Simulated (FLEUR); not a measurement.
# Ir/2 ML Ni on Ir(111), fcc site, 3 substrate layers: which magnetic order is lowest

Aim: find out whether Ir/2 ML Ni on Ir(111), fcc site, 3 substrate layers carries moments, and which collinear order costs least.

Calculated with FLEUR MaX-R8.1; PBE; all-electron FLAPW film, Dirac cores, scalar-relativistic bands.

This is a report of a sequence of runs, with most program output left out.

## Step 1: The structure

The cell holds 6 atoms: 4 Ir and 2 Ni. Its edges and angles: a = 2.709 Å, b = 2.709 Å, c = 24.489 Å, α = 90.0°, β = 90.0°, γ = 120.0°. Pseudomorphic film on a typed substrate lattice, hard-sphere layer spacings, unrelaxed. Vacuum lies along c.

Structure file:

```xyz
6
Lattice="2.7091 0.0000 0.0000 -1.3545 2.3461 0.0000 0.0000 0.0000 24.4887" Properties=species:S:1:pos:R:3
Ir    0.0000    0.0000    7.0000
Ir    1.3545    0.7820    9.2119
Ir    0.0000    1.5641   11.4239
Ni    0.0000    0.0000   13.4940
Ni    1.3545    0.7820   15.4186
Ir    0.0000    1.5641   17.4886
```

## Step 2: Order 1, typed as ferro ++

The parallel start is the test of whether parallel moments hold.

inpgen writes inp.xml from crystal.txt; cutoffs, mixing, functional, smearing and local orbitals are then set in the file. The k list default-1 (kpts.xml, not shown) is a Γ-centred 12×12×1 mesh; where the ranks do not divide the number of points, some are split in two of half the weight.

Contents of inp.xml:

```
<?xml version="1.0" encoding="UTF-8" standalone="no"?>
<fleurInput fleurInputVersion="0.39">
   <comment>
      NiIr2
   </comment>
   <calculationSetup>
      <cutoffs Kmax="3.68" Gmax="11.0" GmaxXC="11.0" numbands="0"/>
      <scfLoop itmax="120" minDistance="0.00002" maxIterBroyd="15" imix="Anderson" alpha="0.03" precondParam="0.0" spinf="2.0" sdNocoIR="T"/>
      <coreElectrons ctail="T" frcor="F" kcrel="0" coretail_lmax="0"/>
      <xcFunctional name="pbe" relativisticCorrections="F"/>
      <magnetism jspins="2"/>
      <soc l_soc="F" theta="0.0" phi="0.0" spav="F"/>
      <expertModes spex="0" secvar="F"/>
      <geometryOptimization l_f="F" forcealpha="1.0" forcemix="BFGS" epsdisp="0.00001" epsforce="0.00001"/>
      <ldaU l_linMix="F" mixParam="0.05" spinf="1.0"/>
   </calculationSetup>
   <cell>
      <bzIntegration valenceElectrons="96.0" mode="hist" fermiSmearingEnergy="0.00036749">
         <kPointListSelection listName="default-1"/>
         <xi:include xmlns:xi="http://www.w3.org/2001/XInclude" href="kpts.xml"> </xi:include>
      </bzIntegration>
      <xi:include xmlns:xi="http://www.w3.org/2001/XInclude" href="sym.xml"> </xi:include>
      <filmLattice scale="1.0" dVac="25.48" dTilda="27.98">
         <bravaisMatrixFilm>
            <row-1>    5.1193957998309152     0.0000001793917010</row-1>
            <row-2>   -2.5596980552698421     4.4335267249784467</row-2>
         </bravaisMatrixFilm>
         <vacuumEnergyParameters vacuum="1" spinUp="-.25" spinDown="-.25"/>
         <vacuumEnergyParameters vacuum="2" spinUp="-.25" spinDown="-.25"/>
      </filmLattice>
   </cell>
   <atomSpecies>
      <species name="Iridium (Ir)" element="Ir" atomicNumber="77">
         <mtSphere radius="2.43" gridPoints="803" logIncrement="0.017"/>
         <atomicCutoffs lmax="6" lnonsphr="6"/>
         <electronConfig flipSpins="F">
            <coreConfig>(1s1/2) (2s1/2) (2p1/2) (2p3/2) (3s1/2) (3p1/2) (3p3/2) (4s1/2) (3d3/2) (3d5/2) (4p1/2) (4p3/2) (5s1/2) (4d3/2) (4d5/2) (4f5/2) (4f7/2)</coreConfig>
            <valenceConfig>(5p1/2) (5p3/2) (6s1/2) (5d3/2) (5d5/2)</valenceConfig>
            <stateOccupation state="(5d3/2)" spinUp="1.400000" spinDown="1.400000"/>
            <stateOccupation state="(5d5/2)" spinUp="2.100000" spinDown="2.100000"/>
         </electronConfig>
         <energyParameters s="6" p="6" d="5" f="5"/>
         <lo type="SCLO" l="1" n="5" eDeriv="0"/>
      </species>
      <species name="Nickel (Ni1.001" element="Ni" atomicNumber="28">
         <mtSphere radius="2.23" gridPoints="737" logIncrement="0.017"/>
         <atomicCutoffs lmax="6" lnonsphr="6"/>
         <electronConfig flipSpins="F">
            <coreConfig>(1s1/2) (2s1/2) (2p1/2) (2p3/2)</coreConfig>
            <valenceConfig>(3s1/2) (3p1/2) (3p3/2) (4s1/2) (3d3/2) (3d5/2)</valenceConfig>
            <stateOccupation state="(3d3/2)" spinUp="1.6" spinDown="1.6"/>
            <stateOccupation state="(3d5/2)" spinUp="2.9005" spinDown="1.8995"/>
         </electronConfig>
         <energyParameters s="4" p="4" d="3" f="4"/>
         <lo type="SCLO" l="0" n="3" eDeriv="0"/>
         <lo type="SCLO" l="1" n="3" eDeriv="0"/>
      </species>
   </atomSpecies>
   <atomGroups>
      <atomGroup species="Iridium (Ir)">
         <filmPos label="                   1">.0000000000 .0000000000 -9.9103252818</filmPos>
         <force calculate="T" relaxXYZ="TTT"/>
      </atomGroup>
      <atomGroup species="Iridium (Ir)">
         <filmPos label="                   2">-1.000/3.000 1.000/3.000 -5.7303692173</filmPos>
         <force calculate="T" relaxXYZ="TTT"/>
      </atomGroup>
      <atomGroup species="Iridium (Ir)">
         <filmPos label="                   3">1.000/3.000 -1.000/3.000 -1.5504131528</filmPos>
         <force calculate="T" relaxXYZ="TTT"/>
      </atomGroup>
      <atomGroup species="Nickel (Ni1.001">
         <filmPos label="                   4">.0000000000 .0000000000 2.3615074229</filmPos>
         <force calculate="T" relaxXYZ="TTT"/>
      </atomGroup>
      <atomGroup species="Nickel (Ni1.001">
         <filmPos label="                   5">-1.000/3.000 1.000/3.000 5.9984509829</filmPos>
         <force calculate="T" relaxXYZ="TTT"/>
      </atomGroup>
      <atomGroup species="Iridium (Ir)">
         <filmPos label="                   6">1.000/3.000 -1.000/3.000 9.9103252818</filmPos>
         <force calculate="T" relaxXYZ="TTT"/>
      </atomGroup>
   </atomGroups>
   <output dos="F" band="F" slice="F">
      <bandDOS minEnergy="-.5*Htr" maxEnergy="0.5*Htr" sigma="0.015" storeEVData="T"/>
      <plotting iplot="0" polar="F">
         <plot TwoD="T" vec1="  1.0  0.0  0.0" vec2="  0.0  1.0  0.0" vec3="  0.0  0.0  1.0" zero="  0.0  0.0 -0.5" file="plot"/>
      </plotting>
      <moessbauerParams electricFieldGradient="F" isomerShift="F" coreHyperfine="F" valenceHyperfine="F"/>
   </output>
</fleurInput>
```

Contents of crystal.txt:

```
NiIr2
&input film=T cartesian=F /
2.70906759090  0.00000009493  0.00000000000
-1.35453387766  2.34612130682  0.00000000000
0.00000000000  0.00000000000  1.00000000000
1.8897261246
1.0 1.0 1.0

6
77 0.00000000000  0.00000000000  -9.91032528178
77 0.66666666667  0.33333333333  -5.73036921730
77 0.33333333333  0.66666666667  -1.55041315282
28 0.00000000000  0.00000000000  2.36150742287 : 1.001
28 0.66666666667  0.33333333333  5.99845098294 : 1.001
77 0.33333333333  0.66666666667  9.91032528178

&kpt div1=12 div2=12 div3=1 gamma=T /
```

Launch:

```
OMP_NUM_THREADS=1 inpgen -f crystal.txt > inpgen.log  # inp.xml is then edited as shown
OMP_NUM_THREADS=1 mpirun -n 8 fleur_MPI > fleur.log
```

Elapsed: 2 min, on 8 MPI ranks of AMD EPYC 9B45 (Zen 5), shared host; peak memory 0.78 GiB.

Spin moment in the muffin-tin sphere by atom:

```
atom  spin moment in the muffin-tin sphere (μB)
 Ir1                                     -0.007
 Ir2                                     -0.006
 Ir3                                      0.064
 Ni4                                      0.539
 Ni5                                      0.724
 Ir6                                      0.337
```

Numbers from this step:

```yaml
free_energy: -2026545.2331 eV
program_s_band_gap_on_this_mesh_in_a_metal_only_a_level_spacing: 0.007412 eV
magnetization: 1.615 μB
final_state: ferromagnetic
```

After 91 cycles the largest moment stands at 0.724 μB.

## Step 3: Order 2, typed as antiferro +-

An opposed order shows whether neighbours prefer unlike signs.

inp.xml, as its differences from that of step 2:

```diff
@@ -57,2 +57,15 @@
       </species>
+      <species name="Nickel (Ni-1.001" element="Ni" atomicNumber="28">
+         <mtSphere radius="2.23" gridPoints="737" logIncrement="0.017"/>
+         <atomicCutoffs lmax="6" lnonsphr="6"/>
+         <electronConfig flipSpins="F">
+            <coreConfig>(1s1/2) (2s1/2) (2p1/2) (2p3/2)</coreConfig>
+            <valenceConfig>(3s1/2) (3p1/2) (3p3/2) (4s1/2) (3d3/2) (3d5/2)</valenceConfig>
+            <stateOccupation state="(3d3/2)" spinUp="1.6" spinDown="1.6"/>
+            <stateOccupation state="(3d5/2)" spinUp="1.8995" spinDown="2.9005"/>
+         </electronConfig>
+         <energyParameters s="4" p="4" d="3" f="4"/>
+         <lo type="SCLO" l="0" n="3" eDeriv="0"/>
+         <lo type="SCLO" l="1" n="3" eDeriv="0"/>
+      </species>
    </atomSpecies>
@@ -75,3 +88,3 @@
       </atomGroup>
-      <atomGroup species="Nickel (Ni1.001">
+      <atomGroup species="Nickel (Ni-1.001">
          <filmPos label="                   5">-1.000/3.000 1.000/3.000 5.9984509829</filmPos>
```

crystal.txt, as its differences from that of step 2:

```diff
@@ -13,3 +13,3 @@
 28 0.00000000000  0.00000000000  2.36150742287 : 1.001
-28 0.66666666667  0.33333333333  5.99845098294 : 1.001
+28 0.66666666667  0.33333333333  5.99845098294 : -1.001
 77 0.33333333333  0.66666666667  9.91032528178
```

The job ended after 2.3 min (8 MPI ranks; peak memory 0.78 GiB).

Spin moment in the muffin-tin sphere by atom:

```
atom  spin moment in the muffin-tin sphere (μB)
 Ir1                                      0.071
 Ir2                                      0.042
 Ir3                                      0.117
 Ni4                                      0.327
 Ni5                                     -0.508
 Ir6                                     -0.234
```

Numbers from this step:

```
free energy                                                       : -2026545.1947 eV
program's band gap on this mesh (in a metal only a level spacing) : 0.005518 eV
magnetization                                                     : -0.1765 μB
final state                                                       : ferrimagnetic
```

It lies 19.2 meV a seeded atom over the first start, and its largest moment is 0.508 μB against 0.724 μB.

## Step 4: Order 3, typed as no spin polarisation

A spinless run gives the zero against which the gain from the moments is read.

inp.xml, as its differences from that of step 3:

```diff
@@ -10,3 +10,3 @@
       <xcFunctional name="pbe" relativisticCorrections="F"/>
-      <magnetism jspins="2"/>
+      <magnetism jspins="1"/>
       <soc l_soc="F" theta="0.0" phi="0.0" spav="F"/>
@@ -44,3 +44,3 @@
       </species>
-      <species name="Nickel (Ni1.001" element="Ni" atomicNumber="28">
+      <species name="Nickel (Ni)" element="Ni" atomicNumber="28">
          <mtSphere radius="2.23" gridPoints="737" logIncrement="0.017"/>
@@ -50,17 +50,4 @@
             <valenceConfig>(3s1/2) (3p1/2) (3p3/2) (4s1/2) (3d3/2) (3d5/2)</valenceConfig>
-            <stateOccupation state="(3d3/2)" spinUp="1.6" spinDown="1.6"/>
-            <stateOccupation state="(3d5/2)" spinUp="2.9005" spinDown="1.8995"/>
-         </electronConfig>
-         <energyParameters s="4" p="4" d="3" f="4"/>
-         <lo type="SCLO" l="0" n="3" eDeriv="0"/>
-         <lo type="SCLO" l="1" n="3" eDeriv="0"/>
-      </species>
-      <species name="Nickel (Ni-1.001" element="Ni" atomicNumber="28">
-         <mtSphere radius="2.23" gridPoints="737" logIncrement="0.017"/>
-         <atomicCutoffs lmax="6" lnonsphr="6"/>
-         <electronConfig flipSpins="F">
-            <coreConfig>(1s1/2) (2s1/2) (2p1/2) (2p3/2)</coreConfig>
-            <valenceConfig>(3s1/2) (3p1/2) (3p3/2) (4s1/2) (3d3/2) (3d5/2)</valenceConfig>
-            <stateOccupation state="(3d3/2)" spinUp="1.6" spinDown="1.6"/>
-            <stateOccupation state="(3d5/2)" spinUp="1.8995" spinDown="2.9005"/>
+            <stateOccupation state="(3d3/2)" spinUp="1.600000" spinDown="1.600000"/>
+            <stateOccupation state="(3d5/2)" spinUp="2.400000" spinDown="2.400000"/>
          </electronConfig>
@@ -84,3 +71,3 @@
       </atomGroup>
-      <atomGroup species="Nickel (Ni1.001">
+      <atomGroup species="Nickel (Ni)">
          <filmPos label="                   4">.0000000000 .0000000000 2.3615074229</filmPos>
@@ -88,3 +75,3 @@
       </atomGroup>
-      <atomGroup species="Nickel (Ni-1.001">
+      <atomGroup species="Nickel (Ni)">
          <filmPos label="                   5">-1.000/3.000 1.000/3.000 5.9984509829</filmPos>
```

crystal.txt, as its differences from that of step 3:

```diff
@@ -12,4 +12,4 @@
 77 0.33333333333  0.66666666667  -1.55041315282
-28 0.00000000000  0.00000000000  2.36150742287 : 1.001
-28 0.66666666667  0.33333333333  5.99845098294 : -1.001
+28 0.00000000000  0.00000000000  2.36150742287
+28 0.66666666667  0.33333333333  5.99845098294
 77 0.33333333333  0.66666666667  9.91032528178
```

The job ended after 47 s (8 MPI ranks; peak memory 0.6 GiB; 6.3 min of CPU time).

This step gave:

```
free energy                                                       : -2026545.1706 eV
program's band gap on this mesh (in a metal only a level spacing) : 4.12e-4 eV
final state                                                       : non-magnetic (no spin polarisation)
```

It lies 31.2 meV a seeded atom over the first start.

## Step 5: Energies of the orders

Free energies are divided by the number of seeded atoms.

Orders:

```
               start    final state  typed order kept  energy over the lowest (meV a seeded atom)  largest sphere moment (μB)  net moment (μB a primitive cell)  mesh matched  CPU time (s)
            ferro ++  ferromagnetic               yes                                           0                      0.7243                             1.615           yes         945.3
        antiferro +-  ferrimagnetic               yes                                       19.19                      0.5085                            0.1765           yes          1120
no spin polarisation   non-magnetic                 -                                       31.25                           0                                 0           yes         378.5
```

## Step 6: Spin–orbit coupling, moments along z

Spin–orbit coupling ties the spins to the lattice and lets orbital moments form.

A new self-consistent run of the start ferro ++, with the moments along z.

inp.xml, as its differences from that of step 2:

```diff
@@ -6,3 +6,3 @@
    <calculationSetup>
-      <cutoffs Kmax="3.68" Gmax="11.0" GmaxXC="11.0" numbands="0"/>
+      <cutoffs Kmax="3.68" Gmax="11.0" GmaxXC="11.0" numbands="216"/>
       <scfLoop itmax="120" minDistance="0.00002" maxIterBroyd="15" imix="Anderson" alpha="0.03" precondParam="0.0" spinf="2.0" sdNocoIR="T"/>
@@ -11,3 +11,3 @@
       <magnetism jspins="2"/>
-      <soc l_soc="F" theta="0.0" phi="0.0" spav="F"/>
+      <soc l_soc="T" theta="0.0" phi="0.0" spav="F"/>
       <expertModes spex="0" secvar="F"/>
@@ -33,3 +33,3 @@
       <species name="Iridium (Ir)" element="Ir" atomicNumber="77">
-         <mtSphere radius="2.43" gridPoints="803" logIncrement="0.017"/>
+         <mtSphere radius="2.43" gridPoints="1039" logIncrement="0.0131"/>
          <atomicCutoffs lmax="6" lnonsphr="6"/>
@@ -45,3 +45,3 @@
       <species name="Nickel (Ni1.001" element="Ni" atomicNumber="28">
-         <mtSphere radius="2.23" gridPoints="737" logIncrement="0.017"/>
+         <mtSphere radius="2.23" gridPoints="955" logIncrement="0.0131"/>
          <atomicCutoffs lmax="6" lnonsphr="6"/>
```

crystal.txt, as its differences from that of step 2:

```diff
@@ -16,2 +16,3 @@
 
+&soc 0.0000000 0.0000000 /
 &kpt div1=12 div2=12 div3=1 gamma=T /
```

Wall time 8 min (8 MPI ranks); peak memory 1.5 GiB; 64 min of CPU time.

Spin moment in the muffin-tin sphere by atom:

```
atom  spin moment in the muffin-tin sphere (μB)
 Ir1                                      0.006
 Ir2                                     -0.003
 Ir3                                      0.084
 Ni4                                      0.556
 Ni5                                      0.687
 Ir6                                      0.250
```

Numbers from this step:

```yaml
free_energy: -2026549.9716 eV
program_s_band_gap_on_this_mesh_in_a_metal_only_a_level_spacing: 0.001713 eV
magnetization: 1.547 μB
final_state: ferromagnetic
orbital_moment_along_the_spin: 0.07168 μB
```

Orbital moment in the sphere, along the spin axis by atom:

```
atom  orbital moment in the sphere, along the spin axis (μB)
 Ir1                                                  0.0033
 Ir2                                                 -0.0070
 Ir3                                                  0.0090
 Ni4                                                  0.0658
 Ni5                                                  0.0717
 Ir6                                                  0.0043
```

## Step 7: What came out

- lowest state found: ferromagnetic (typed ferro ++)
- largest site spin moment: 0.724 μB
- next finished state: ferrimagnetic, 19.2 meV a seeded atom higher
- energy gained by spin polarisation: 31.2 meV a seeded atom
- orbital moment on the atom of largest spin, along its spin (spin–orbit run): 0.0717 μB

**Reading.** The lowest state found is ferromagnetic, reached from the start ferro ++, with moments up to 0.724 μB. The next finished state costs 19 meV a seeded atom. The orbital moment is parallel to the spin, as Hund's third rule has it for a shell over half filled. This is the lowest of 3 finished starts, no proof of the ground state. A substrate of 3 unrelaxed layers is a model; thickness and relaxation can move these numbers.

[Logs and program files are shortened in this print: banners, set-up blocks, solver, clock and traceback lines can be left out without a mark of their own.]

[Logs are printed without paths, hosts, clocks, repeated set-up lines and the standing remarks that a program may print on its own settings, such as how far it seeks lower states.]

[Hosts, paths, dates, database ids (printed as entryN), source tags and the programs' standing remarks are cut or masked in the printed files.]

[Where a cell is said to come from a database of computed structures, the database is the Materials Project.]
